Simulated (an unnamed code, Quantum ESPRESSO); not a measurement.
# InSb (111), zinc blende: a film clamped to its substrate

A thin film takes the in-plane lattice of its substrate and is free along the normal. How do the free axis and the stress follow the misfit? The strained cell has c along the film normal; unstrained it is a = 4.6116 Å, b = 4.6116 Å, c = 11.2959 Å, α = 90.00°, β = 90.00°, γ = 120.00°, with 6 atoms.

Calculated with the unnamed code, PBEsol, PAW files of the set soft_1, cutoff 600 eV, Fermi–Dirac smearing 0.02 eV, k-mesh 7×7×3, no spin polarisation, no spin-orbit coupling.

Relaxed positions at 0 %:

```csv
atom,x,y,z
Sb,0.0000,0.0000,0.7499
Sb,0.3333,0.6667,0.0833
Sb,0.6667,0.3333,0.4166
In,0.0000,0.0000,0.0001
In,0.3333,0.6667,0.3334
In,0.6667,0.3333,0.6667
```

| ε∥ (%) | a (Å) | c (Å) | ε⊥ (%) | σ (GPa, tension positive) |
| --- | --- | --- | --- | --- |
| −3 | 4.4732 | 11.5074 | 1.872 | −2.92 |
| −1 | 4.5654 | 11.3596 | 0.563 | −0.92 |
| 0 | 4.6116 | 11.2856 | −0.091 | −0.02 |
| 1 | 4.6577 | 11.2138 | −0.727 | 0.82 |
| 2 | 4.7038 | 11.1445 | −1.341 | 1.62 |
| 3 | 4.7499 | 11.0825 | −1.889 | 2.37 |

**Question.** Fit both responses and give the free strain and the stress at −2 %, a row left out above.

Least squares with y = y0 + y1 ε + y2 ε² (ε in %) gives ε⊥ = −0.095 + (−0.6307) ε + (0.0092) ε² and σ = −0.02 + (0.880) ε + (−0.028) ε² GPa. The linear terms put the ratio of free to applied strain at −0.631 and the biaxial modulus at 88 GPa.

At −2 % the free strain comes out as 1.203 %. The run itself gives 1.202 %, so the estimate misses by 0.001 %; the fitted rows themselves lie up to 0.021 % off the law.

The stress comes out as −1.89 GPa. The run itself gives −1.89 GPa, so the estimate misses by 0.00 GPa, a rounding's worth.

The negative ε² term means that the crystal stiffens in compression and softens in tension.

The same fit over all rows at other levels or in other programs gives the strain ratio = −0.633 with PBEsol (Quantum ESPRESSO, GBRV) and −0.633 with PBEsol (Quantum ESPRESSO, PseudoDojo).

Measured cost of this study's runs, whether or not they are used above (PBEsol, InSb), on shared hosts:

| program | run | atoms | k-mesh | cutoff | hardware | runs | wall time |
| --- | --- | --- | --- | --- | --- | --- | --- |
| unnamed code | cell relaxation | 2 | 7×7×7 | 600 eV | 8 threads of Arm Neoverse V1 | 1 | 3.2 s |
| unnamed code | cell relaxation | 6 | 7×7×3 | 600 eV | 8 threads of Arm Neoverse V1 | 4 | 14 to 22 s each |
| unnamed code | cell relaxation and bands | 6 | 7×7×3 | 600 eV | 8 threads of Arm Neoverse V1 | 3 | 30 to 41 s each |

[Logs are printed without paths, hosts, clocks, repeated set-up lines and the standing remarks that a program may print on its own settings, such as how far it seeks lower states.]

[This study's Quantum ESPRESSO runs used version 7.5.]
